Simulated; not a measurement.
# O on Hf(0001): change of the work function, part 3 of 5

Wanted: Δφ(θ) for O/Hf(0001), starting from the fcc site.

Plane-wave DFT, PBE, built-in PAW (the session's first sound run).

So far, work function, upper face (eV): step 2 (the clean slab) 4.33; step 3 (37 atoms, coverage 0.111 ML, cell 3x3) 4.19.

### 4. The covered slab, k-mesh 6×6×1, coverage 0.25 ML

System of this step: O/Hf(0001). The cell holds 17 atoms: 16 Hf and 1 O. Cell: a = 6.400 Å, b = 6.400 Å, c = 27.099 Å, α = 90.0°, β = 90.0°, γ = 60.0°. Vacuum lies along c.

Another coverage, to see how the dipoles act on each other as their distance changes.

input.yaml

```yaml
crystal:
  lattice:
    - [6.4, 0.0, 0.0]
    - [3.2, 5.5425625842, 0.0]
    - [0.0, 0.0, 27.0994672714]
  atoms:
    - { symbol: Hf, position: [0.3333333333, 0.3333333333, 0.3321098496] }
    - { symbol: Hf, position: [0.0, 0.0, 0.4255138997] }
    - { symbol: Hf, position: [0.3333333333, 0.3333333333, 0.5230419311] }
    - { symbol: Hf, position: [0.0, 0.0, 0.6107855826] }
    - { symbol: Hf, position: [0.3333333333, 0.8333333333, 0.3321098496] }
    - { symbol: Hf, position: [0.0, 0.5, 0.4255138997] }
    - { symbol: Hf, position: [0.3333333333, 0.8333333333, 0.5230419311] }
    - { symbol: Hf, position: [0.0, 0.5, 0.6107855826] }
    - { symbol: Hf, position: [0.8333333333, 0.3333333333, 0.3321098496] }
    - { symbol: Hf, position: [0.5, 0.0, 0.4255138997] }
    - { symbol: Hf, position: [0.8333333333, 0.3333333333, 0.5230419311] }
    - { symbol: Hf, position: [0.5, 0.0, 0.6107855826] }
    - { symbol: Hf, position: [0.8333333333, 0.8333333333, 0.3321098496] }
    - { symbol: Hf, position: [0.5, 0.5, 0.4255138997] }
    - { symbol: Hf, position: [0.8333333333, 0.8333333333, 0.5230419311] }
    - { symbol: Hf, position: [0.5, 0.5, 0.6107855826] }
    - { symbol: O, position: [0.1666666667, 0.1666666667, 0.6678901504] }
kpoints:
  mp_grid: { grid: [6, 6, 1] }
hamiltonian:
  xc: pbe
scf:
  occupations: { method: fermi_dirac, width: 0.1 }
  convergence: { dr2_threshold: 1.0e-08 }
efield:
  axis: 3
  dipole_correction: true
  ramp_position: 0.97
  ramp_width: 0.06
relax:
  f_tol: 0.02
  max_steps: 60
  constraints: [{ sites: [0, 1, 4, 5, 8, 9, 12, 13] }]
output:
  bader: true
  dos: { projected: true, e_range: [-8, 4] }
  write_potential: true
  write_density: true
  volumetric_format: npy
  elf: true
```

Started as:

```bash
> dft run input.yaml --threads 4 --pin off --max-ram 12288MiB --backend cpu --events-out ev --progress --plain --runs-dir out
```

Numbers of over 12 decimals in the logs are rounded to 6 here.

The program printed:

```text
[...]
Crystal: 17 atoms, lattice volume = 961.283 Å³
Basis set: ecut = 420 eV, 18883 PW (Γ), exchange–correlation on 90×90×384 points (8 copies of the dense FFT grid, shifted against one another)
Bands: 254, of which v1, the nominal top of the filled ones, is band 211 counted from 1 (210 counted from 0)
Symmetry: 6 space group operations
[...]
k-points: 7 of 36 (time reversal used)
[...]
SCF iter   1: F=—  HF=-252103.725128 eV  |F-HF|=—  |Δ(HF+E_count)|=         —  Δρ=6.75e-3  dr2=1.01e1  ethr=1.77e-3  p=-0.116 e·Å  D=-2.18e-2 V/Å  ΔV_dip=0.59 eV  dr2_dipole=1.22e0  V_vac-E_F(+/−)=5.06/4.47 eV  ⟨swp⟩=6.0  Hψ=6521  notcnv=0  defer=25
[...]
SCF iter  11: F=-252103.510075 eV  HF=-252103.510075 eV  |F-HF|=2.36e-9  |Δ(HF+E_count)|=   2.48e-8  Δρ=3.45e-7  dr2=3.76e-9  ethr=2.37e-12  p=-0.090 e·Å  D=-1.69e-2 V/Å  ΔV_dip=0.46 eV  dr2_dipole=3.70e-10  V_vac-E_F(+/−)=4.83/4.37 eV  ⟨swp⟩=16.7  Hψ=17206  notcnv=0
SCF 1 converged in 11 iterations: F = -252103.510075 eV  dr2 = 3.76e-9
[...]
relax step   1: F+E_penalty+E_count = -252103.51007514 eV  Δ(F+E_penalty+E_count) = +0.000e0 eV  max|allowed force component| = 4.354e0 eV/Å  Δτ_max = 0.0000 Å  (11 SCF iters, accepted)
[...]
SCF iter  11: F=-252104.640127 eV  HF=-252104.640127 eV  |F-HF|=2.04e-10  |Δ(HF+E_count)|=   1.73e-8  Δρ=4.95e-7  dr2=5.16e-9  ethr=2.37e-12  p=0.001 e·Å  D=1.67e-4 V/Å  ΔV_dip=-0.00 eV  dr2_dipole=7.53e-10  V_vac-E_F(+/−)=4.36/4.37 eV  ⟨swp⟩=16.6  Hψ=16032  notcnv=0
SCF 2 converged in 11 iterations: F = -252104.640127 eV  dr2 = 5.16e-9
[...]
relax step   2: F+E_penalty+E_count = -252104.64012690 eV  Δ(F+E_penalty+E_count) = -1.130e0 eV  max|allowed force component| = 2.867e0 eV/Å  Δτ_max = 0.1949 Å  (11 SCF iters, accepted)
SCF iter   1: F=—  HF=-252105.153804 eV  |F-HF|=—  |Δ(HF+E_count)|=         —  Δρ=4.09e-3  dr2=2.43e-1  ethr=1.42e-3  p=0.001 e·Å  D=1.67e-4 V/Å  ΔV_dip=-0.00 eV  dr2_dipole=1.23e-3  V_vac-E_F(+/−)=4.36/4.37 eV  ⟨swp⟩=4.0  Hψ=4120  notcnv=0  defer=53
[...]
SCF iter  10: F=-252105.080504 eV  HF=-252105.080504 eV  |F-HF|=6.43e-9  |Δ(HF+E_count)|=   1.84e-8  Δρ=5.22e-7  dr2=5.51e-9  ethr=2.37e-12  p=0.049 e·Å  D=9.17e-3 V/Å  ΔV_dip=-0.25 eV  dr2_dipole=4.40e-11  V_vac-E_F(+/−)=4.12/4.37 eV  ⟨swp⟩=15.6  Hψ=17442  notcnv=0
SCF 3 converged in 10 iterations: F = -252105.080504 eV  dr2 = 5.51e-9
relax step   3: F+E_penalty+E_count = -252105.08050352 eV  Δ(F+E_penalty+E_count) = -4.404e-1 eV  max|allowed force component| = 7.087e-1 eV/Å  Δτ_max = 0.1948 Å  (10 SCF iters, accepted)
[...]
relax step   4: F+E_penalty+E_count = -252105.10665817 eV  Δ(F+E_penalty+E_count) = -2.615e-2 eV  max|allowed force component| = 3.377e-1 eV/Å  Δτ_max = 0.1295 Å  (10 SCF iters, accepted)
[...]
relax step   5: F+E_penalty+E_count = -252105.11667920 eV  Δ(F+E_penalty+E_count) = -1.002e-2 eV  max|allowed force component| = 4.310e-2 eV/Å  Δτ_max = 0.0260 Å  (9 SCF iters, accepted)
SCF iter   1: F=—  HF=-252105.117111 eV  |F-HF|=—  |Δ(HF+E_count)|=         —  Δρ=2.24e-4  dr2=1.95e-3  ethr=4.39e-6  p=0.058 e·Å  D=1.09e-2 V/Å  ΔV_dip=-0.30 eV  dr2_dipole=1.24e-4  V_vac-E_F(+/−)=4.07/4.37 eV  ⟨swp⟩=2.0  Hψ=2403  notcnv=0
[...]
SCF iter   8: F=-252105.116913 eV  HF=-252105.116913 eV  |F-HF|=7.28e-10  |Δ(HF+E_count)|=   1.44e-8  Δρ=3.12e-7  dr2=1.94e-9  ethr=2.37e-12  p=0.057 e·Å  D=1.08e-2 V/Å  ΔV_dip=-0.29 eV  dr2_dipole=1.16e-10  V_vac-E_F(+/−)=4.08/4.37 eV  ⟨swp⟩=10.0  Hψ=13516  notcnv=0
SCF 6 converged in 8 iterations: F = -252105.116913 eV  dr2 = 1.94e-9
relax step   6: F+E_penalty+E_count = -252105.11691266 eV  Δ(F+E_penalty+E_count) = -2.335e-4 eV  max|allowed force component| = 1.236e-2 eV/Å  Δτ_max = 0.0067 Å  (8 SCF iters, accepted)
[...]
SCF converged after 8 iterations
Free energy (F): -252105.116913 eV
[...]
Internal energy: -252104.378369 eV  (E = F + TS)
E sigma→0 (E₀):  -252104.747641 eV
Entropy (-TS):   -0.738544 eV (-43.444 meV/atom)
Fermi energy:    4.948444 eV
Dipole field:    D = 0.010775 V/Å  (p = 0.057242 e·Å, saw-weighted, corrected)
Work function:   Φ+ = 4.0775 eV   Φ− = 4.3695 eV
[...]
--- Forces (eV/Å), atoms counted from 1 ---
  atom   1  Hf     0.02410284     0.01391578     0.64063322
  atom   2  Hf    -0.04976673    -0.02873283    -0.58861392
  atom   3  Hf    -0.01070128    -0.00617839    -0.00176394
  atom   4  Hf     0.00458489     0.00264709     0.00003557
  atom   5  Hf     0.00000000    -0.02783157     0.64063322
  atom   6  Hf    -0.00000000     0.05746566    -0.58861392
  atom   7  Hf    -0.00000000     0.01235678    -0.00176394
  atom   8  Hf     0.00000000    -0.00529418     0.00003557
  atom   9  Hf    -0.02410284     0.01391578     0.64063322
  atom  10  Hf     0.04976673    -0.02873283    -0.58861392
  atom  11  Hf     0.01070128    -0.00617839    -0.00176394
  atom  12  Hf    -0.00458489     0.00264709     0.00003557
  atom  13  Hf     0.00000000     0.00000000     0.62106745
  atom  14  Hf    -0.00000000    -0.00000000    -0.77052113
  atom  15  Hf    -0.00000000     0.00000000     0.00476130
  atom  16  Hf     0.00000000    -0.00000000    -0.00755443
  atom  17  O     -0.00000000     0.00000000     0.00138611
  max |Σ_I F_I| component: 1.21e-5 eV/Å
--- Band table (eV; the first three rows and the last of 7) ---
  k-point 0: bands = [... 207 lower, 5.1209, 5.1209, 5.2201, 5.4157, 5.5151, 5.5151, 5.6880, 6.0586, ... 39 higher]
  k-point 1: bands = [... 207 lower, 5.0788, 5.1197, 5.1494, 5.2657, 5.3678, 5.3825, 5.5903, 5.7785, ... 39 higher]
  k-point 2: bands = [... 207 lower, 4.8037, 4.8751, 4.8936, 4.9469, 5.0053, 5.1155, 5.2250, 5.2830, ... 39 higher]
  k-point 6: bands = [... 207 lower, 4.2639, 4.5207, 4.5476, 4.5971, 4.6094, 4.6210, 4.8591, 4.9214, ... 39 higher]
--- Relaxed structure (6 steps of the walk, 6 accepted, 0 SCFs on fresh bases) ---
  F+E_penalty+E_count = -252105.11691266 eV   max|allowed force component| = 1.236e-2 eV/Å
  atoms:
    - { symbol: Hf, position: [0.333333, 0.333333, 0.3321098496] }
    - { symbol: Hf, position: [2.66671216701714e-17, 2.6667121670171398e-17, 0.4255138997] }
    - { symbol: Hf, position: [0.330569, 0.330569, 0.522298] }
    - { symbol: Hf, position: [0.00133636, 0.00133636, 0.614332] }
    - { symbol: Hf, position: [0.333333, 0.833333, 0.3321098496] }
    - { symbol: Hf, position: [8.326672684688674e-17, 0.500000, 0.4255138997] }
    - { symbol: Hf, position: [0.330569, 0.838863, 0.522298] }
    - { symbol: Hf, position: [0.00133636, 0.497327, 0.614332] }
    - { symbol: Hf, position: [0.833333, 0.333333, 0.3321098496] }
    - { symbol: Hf, position: [0.5, 2.6667121670171398e-17, 0.4255138997] }
    - { symbol: Hf, position: [0.838863, 0.330569, 0.522298] }
    - { symbol: Hf, position: [0.497327, 0.00133636, 0.614332] }
    - { symbol: Hf, position: [0.833333, 0.833333, 0.3321098496] }
    - { symbol: Hf, position: [0.5, 0.500000, 0.4255138997] }
    - { symbol: Hf, position: [0.833333, 0.833333, 0.522667] }
    - { symbol: Hf, position: [0.5, 0.500000, 0.607503] }
    - { symbol: O, position: [0.166667, 0.166667, 0.649715] }
--- Bader charges: 17 sites ---
  site symbol  charge [e]  shift [e]
     0     Hf     -0.0605     0.0000
     1     Hf      0.0539     0.0000
     2     Hf      0.0683     0.0000
     3     Hf      0.4550     0.0011
     4     Hf     -0.0606     0.0000
     5     Hf      0.0540     0.0000
     6     Hf      0.0685     0.0000
     7     Hf      0.4551     0.0011
     8     Hf     -0.0605     0.0000
     9     Hf      0.0540     0.0000
    10     Hf      0.0684     0.0000
    11     Hf      0.4551     0.0011
    12     Hf     -0.0636     0.0000
    13     Hf      0.0484     0.0000
    14     Hf     -0.0161     0.0000
    15     Hf     -0.1999     0.0000
    16      O     -1.3197     0.0034
  estimated error of the sums over rays = 5.6e-4 e
```

It took 8.6 min on 4 threads of Arm Neoverse V1, shared host; peak memory 5.4 GiB; 34 min of CPU time.

Step by step:

```tsv
step	energy less that of the first step (eV)	largest force component (eV/Å)
1	0.0000	4.3537
2	-1.1301	2.8675
3	-1.5704	0.7087
4	-1.5966	0.3377
5	-1.6066	0.0431
6	-1.6068	0.0124
```

Forces are held to the 6 operations that the run works with; a distortion that breaks them can't arise in this run.

The atoms that moved most (Å):

```tsv
atom	dx	dy	dz	length
O17	0.000	0.000	-0.493	0.493
Hf4	0.013	0.007	0.096	0.097
Hf12	-0.013	0.007	0.096	0.097
Hf8	0.000	-0.015	0.096	0.097
Hf16	0.000	0.000	-0.089	0.089
Hf3	-0.027	-0.015	-0.020	0.037
Hf11	0.027	-0.015	-0.020	0.037
Hf7	0.000	0.031	-0.020	0.037
```

The relaxed structure:

```cif
data_structure
_symmetry_space_group_name_H-M 'P 1'
_symmetry_Int_Tables_number 1
_cell_length_a 6.4000
_cell_length_b 6.4000
_cell_length_c 27.0995
_cell_angle_alpha 90.000
_cell_angle_beta 90.000
_cell_angle_gamma 60.000
_cell_volume 961.28
loop_
_atom_site_label
_atom_site_type_symbol
_atom_site_fract_x
_atom_site_fract_y
_atom_site_fract_z
_atom_site_occupancy
Hf1 Hf 0.33333 0.33333 0.33211 1
Hf2 Hf 0.00000 0.00000 0.42551 1
Hf3 Hf 0.33057 0.33057 0.52230 1
Hf4 Hf 0.00134 0.00134 0.61433 1
Hf5 Hf 0.33333 0.83333 0.33211 1
Hf6 Hf 0.00000 0.50000 0.42551 1
Hf7 Hf 0.33057 0.83886 0.52230 1
Hf8 Hf 0.00134 0.49733 0.61433 1
Hf9 Hf 0.83333 0.33333 0.33211 1
Hf10 Hf 0.50000 0.00000 0.42551 1
Hf11 Hf 0.83886 0.33057 0.52230 1
Hf12 Hf 0.49733 0.00134 0.61433 1
Hf13 Hf 0.83333 0.83333 0.33211 1
Hf14 Hf 0.50000 0.50000 0.42551 1
Hf15 Hf 0.83333 0.83333 0.52267 1
Hf16 Hf 0.50000 0.50000 0.60750 1
O17 O 0.16667 0.16667 0.64971 1
```

Numbers from this step:

| Property | Result |
| --- | --- |
| energy at zero smearing | -252104.7476 eV |
| work function, upper face | 4.078 eV |
| work function, lower face | 4.370 eV |
| dipole along the normal | 0.05724 e·Å |
| step between the vacuum levels | -0.2920 eV |

The density of states has structure finer than the step of the table below, so its rows give means over 0.25 eV, whole bins alone (the curve runs from -8 to 1.98 eV). Peaks (eV: height): -1.020: 34.3, -0.900: 34.8, -0.810: 71.4, 1.080: 33.1, 1.320: 33.6, 1.440: 31.1, 1.680: 32.0.

Density of states against energy, zero at the Fermi level; means over each step:

energy (eV), density of states (states/eV a cell) and a bar:
```
    -7.00        0.0 
    -6.75        0.7 #
    -6.50        1.2 #
    -6.25        2.6 ###
    -6.00        4.9 ######
    -5.75        9.5 ###########
    -5.50        6.0 #######
    -5.25        5.7 #######
    -5.00        3.2 ####
    -4.75        3.0 ####
    -4.50        3.6 ####
    -4.25        4.7 ######
    -4.00        2.3 ###
    -3.75        9.3 ###########
    -3.50        6.3 ########
    -3.25        7.4 #########
    -3.00       13.1 ################
    -2.75        7.6 #########
    -2.50       15.6 ###################
    -2.25       12.5 ###############
    -2.00       15.6 ###################
    -1.75        9.0 ###########
    -1.50       14.9 ##################
    -1.25       16.5 ####################
    -1.00       24.0 #############################
    -0.75       23.4 ############################
    -0.50       14.0 #################
    -0.25       19.5 ########################
     0.00       23.6 #############################
     0.25       21.5 ##########################
     0.50       22.8 ############################
     0.75       23.8 #############################
     1.00       24.8 ##############################
     1.25       20.9 #########################
     1.50       17.8 ######################
     1.75       21.1 ##########################
```

Projected DOS per atom over height of the atomic layer and energy from the Fermi level. Layers: Hf4 Hf4 Hf4 Hf4 O from below.

Ten even steps from '0' (0.00 states/eV) to '9' (3.99 states/eV), each cell a mean:
```
23330
23330
43220
42230
42230
32220
34430
22210
11210
12210
11100
11100
11100
00000
00000
00003
00009
00018
00000
00000
00000
00000
```
Columns: height of the atomic layer (Å) from 9 to 17.6 (not evenly spaced); rows upwards: energy from the Fermi level (eV) from -7.96 to 1.95.

Electrostatic potential energy in the ca plane at fractional y = 0.000, with atoms of Hf within 0.2 Å of it. With pseudopotentials it is smooth inside the atoms' cores, unlike the true potential.

Ten even steps from '0' (-35 eV) to '9' (9 eV), each cell a mean:
```
99986100037999999861000378999999999999999999
88887411268988888874113689999999999999999999
67888766788887678887667899999999999999999999
56789988899875567899888999999999999999999999
56789888899875567898888999999999999999999999
67888765688887678887667899999999999999999999
88887410268988888874112689999999999999999999
99986100037999999861000378999999999999999999
99985001037999999850010278999999999999999999
89986200147998899862000479999999999999999999
78888643578887778886335789999999999999999999
56889877889876567888778899999999999999999999
46789988899875457899888899999999999999999999
56889877889876567888777899999999999999999999
78888633578887778885334789999999999999999999
89986200047998899862000479999999999999999999
99985001037999999850010278999999999999999999
```
Columns run along c (16.0 Å, from fractional 0.34 to 0.93 of the cell; values clipped at the 3rd and 97th percentile), rows up along a (6.4 Å). Atoms in or near the plane, at fractional coordinates: Hf at (0.43, 0.00), Hf at (0.61, 0.00), Hf at (0.43, 0.50), Hf at (0.61, 0.50).

ELF in the ca plane at fractional y = 0.000, with atoms of Hf within 0.2 Å of it. It is the smooth field of the valence electrons, not physical close to the nuclei.

Ten even steps from '0' (0.00) to '9' (0.84), each cell a mean:
```
67733799952577777428999510000000000000000000
23432478622443334314776211110000000000000000
22233222223311212321222223210000000000000000
32135422344213321354333555421000000000000000
32135422244212321354323455421000000000000000
22233223223311222321222223210000000000000000
33432478622443334314786311100000000000000000
67733799952577787428999510000000000000000000
78743899962578888438999610000000000000000000
45632699842454456426998300000000000000000000
22332245312321223422553122100000000000000000
32234322234212321342112465310000000000000000
42135432345213431343224676310000000000000000
32234222234212321332112465210000000000000000
22332255322322223423553122100000000000000000
45632699842454456426998300000000000000000000
78743899962578888438999610000000000000000000
```
Columns run along c (16.0 Å, from fractional 0.34 to 0.93 of the cell), rows up along a (6.4 Å). Atoms in or near the plane, at fractional coordinates: Hf at (0.43, 0.00), Hf at (0.61, 0.00), Hf at (0.43, 0.50), Hf at (0.61, 0.50).

Valence density in the ca plane at fractional y = 0.000, with atoms of Hf within 0.2 Å of it. It is the smooth field of the valence electrons, not physical close to the nuclei.

Values in e/Å³, 9 rows by 16 columns, each cell a mean:
```
 0  1 11  2  0  0  0 10  3  0  0  0  0  0  0  0
 0  0  0  0  0  0  0  0  0  0  0  0  0  0  0  0
 1  0  0  0  0  1  0  0  0  0  0  0  0  0  0  0
 0  0  7  1  0  0  0  6  2  0  0  0  0  0  0  0
 0  1 20  4  0  0  1 19  5  0  0  0  0  0  0  0
 0  0  3  1  0  0  0  3  1  0  0  0  0  0  0  0
 1  0  0  0  0  1  0  0  0  0  0  0  0  0  0  0
 0  0  1  0  0  0  0  1  1  0  0  0  0  0  0  0
 0  1 17  3  0  0  1 16  4  0  0  0  0  0  0  0
```
Columns run along c (16.0 Å, from fractional 0.34 to 0.93 of the cell), rows up along a (6.4 Å). Atoms in or near the plane, at fractional coordinates: Hf at (0.43, 0.00), Hf at (0.61, 0.00), Hf at (0.43, 0.50), Hf at (0.61, 0.50).

The relaxation took 6 steps and lowered the energy by 1.6 eV; the largest force on the free atoms ends at 0.012 eV/Å.

By hand: a sheet of dipoles makes a step −p/(ε₀A) in the electron's potential. With e/ε₀ = 180.95 V·Å, p = 0.05724 e·Å and A = 35.47 Å², that is −180.95 × (0.05724) / 35.47 = -0.292 eV, and the two vacuum levels of the run differ by -0.292 eV.

The covered face has 4.08 eV, -0.25 eV against the clean one; the bare back face has moved by -0.01 eV, a measure of how thin the slab is.

### 5. Adsorbate added, k-mesh 6×6×1, coverage 0.5 ML

System of this step: O/Hf(0001). The cell holds 18 atoms: 16 Hf and 2 O. Cell: a = 6.400 Å, b = 6.400 Å, c = 27.099 Å, α = 90.0°, β = 90.0°, γ = 60.0°. Vacuum lies along c.

Another coverage, to see how the dipoles act on each other as their distance changes.

Changes to input.yaml since step 4:

```diff
@@ -23,2 +23,3 @@
     - { symbol: O, position: [0.1666666667, 0.1666666667, 0.6678901504] }
+    - { symbol: O, position: [0.6666666667, 0.1666666667, 0.6678901504] }
 kpoints:
@@ -45,2 +46 @@
   volumetric_format: npy
-  elf: true
```

The program printed:

```text
[...]
Crystal: 18 atoms, lattice volume = 961.283 Å³
Basis set: ecut = 420 eV, 18883 PW (Γ), exchange–correlation on 90×90×384 points (8 copies of the dense FFT grid, shifted against one another)
Bands: 257, of which v1, the nominal top of the filled ones, is band 214 counted from 1 (213 counted from 0)
Symmetry: 4 space group operations
[...]
2     Hf      0.0526     0.0000
     3     Hf      1.0387     0.0022
     4     Hf     -0.0675     0.0000
     5     Hf      0.0447     0.0000
     6     Hf      0.0329     0.0000
     7     Hf      0.2085     0.0012
[...]
14     Hf      0.0329     0.0000
    15     Hf      0.2085     0.0012
    16      O     -1.3127     0.0034
    17      O     -1.3128     0.0034
  estimated error of the sums over rays = 7.6e-4 e
[key lines of the parts left out:]
SCF converged after 7 iterations
Free energy (F): -252675.770155 eV
Fermi energy:    5.012123 eV
Dipole field:    D = 0.010028 V/Å  (p = 0.053273 e·Å, saw-weighted, corrected)
Work function:   Φ+ = 4.1033 eV   Φ− = 4.3750 eV
```

The job ended after 19 min (4 threads; peak memory 6.3 GiB; 75 min of CPU time).

Relaxation path:

```tsv
step	energy less that of the first step (eV)	largest force component (eV/Å)
1	0.0000	4.7391
2	-2.6916	2.6148
3	-3.4134	0.5694
4	-3.4464	0.7094
5	-3.4791	0.1178
6	-3.4806	0.0481
7	-3.4812	0.0064
```

The run keeps the 4 symmetry operations that it works with, so distortions that break them were not tested.

The atoms that moved most (Å):

```tsv
atom	dx	dy	dz	length
O18	0.000	0.107	-0.460	0.473
O17	0.000	0.107	-0.460	0.473
Hf4	0.000	0.042	0.217	0.221
Hf12	0.000	0.042	0.217	0.221
Hf11	0.000	-0.034	-0.046	0.057
Hf3	0.000	-0.034	-0.046	0.057
Hf7	0.000	0.036	-0.015	0.039
Hf15	0.000	0.036	-0.015	0.039
```

The relaxed structure:

```xyz
18
Lattice="6.4000 0.0000 0.0000 3.2000 5.5426 0.0000 0.0000 0.0000 27.0995" Properties=species:S:1:pos:R:3
Hf    3.2000    1.8475    9.0000
Hf    0.0000    0.0000   11.5312
Hf    3.2000    1.8137   14.1285
Hf    0.0000    0.0422   16.7691
Hf    4.8000    4.6188    9.0000
Hf    1.6000    2.7713   11.5312
Hf    4.8000    4.6544   14.1594
Hf    1.6000    2.7656   16.5268
Hf    6.4000    1.8475    9.0000
Hf    3.2000    0.0000   11.5312
Hf    6.4000    1.8137   14.1285
Hf    3.2000    0.0422   16.7691
Hf    8.0000    4.6188    9.0000
Hf    4.8000    2.7713   11.5312
Hf    8.0000    4.6544   14.1594
Hf    4.8000    2.7656   16.5268
O     1.6000    1.0306   17.6390
O     4.8000    1.0306   17.6390
```

The relaxation took 7 steps and lowered the energy by 3.5 eV; the largest force on the free atoms ends at 0.0064 eV/Å.

The covered face has 4.10 eV, -0.22 eV against the clean one; the bare back face has moved by -0.00 eV, a measure of how thin the slab is.

(Continued in part 4 of 5.)

[Logs are printed without paths, hosts, clocks, repeated set-up lines and the standing remarks that a program may print on its own settings, such as how far it seeks lower states.]

[Hosts, paths, dates, database ids (printed as entryN), source tags and the programs' standing remarks are cut or masked in the printed files.]

[Maps of the electrostatic potential energy from the program leave out the sawtooth potential of an applied field or a dipole correction, so their vacuum need not be flat; planar profiles and work functions include it.]

[The density of states shown here was stored with 400 of the rows of the run's finer table, so its peaks can read low, often by over a quarter, or be missed, and its means over a window can be off by a tenth or more.]
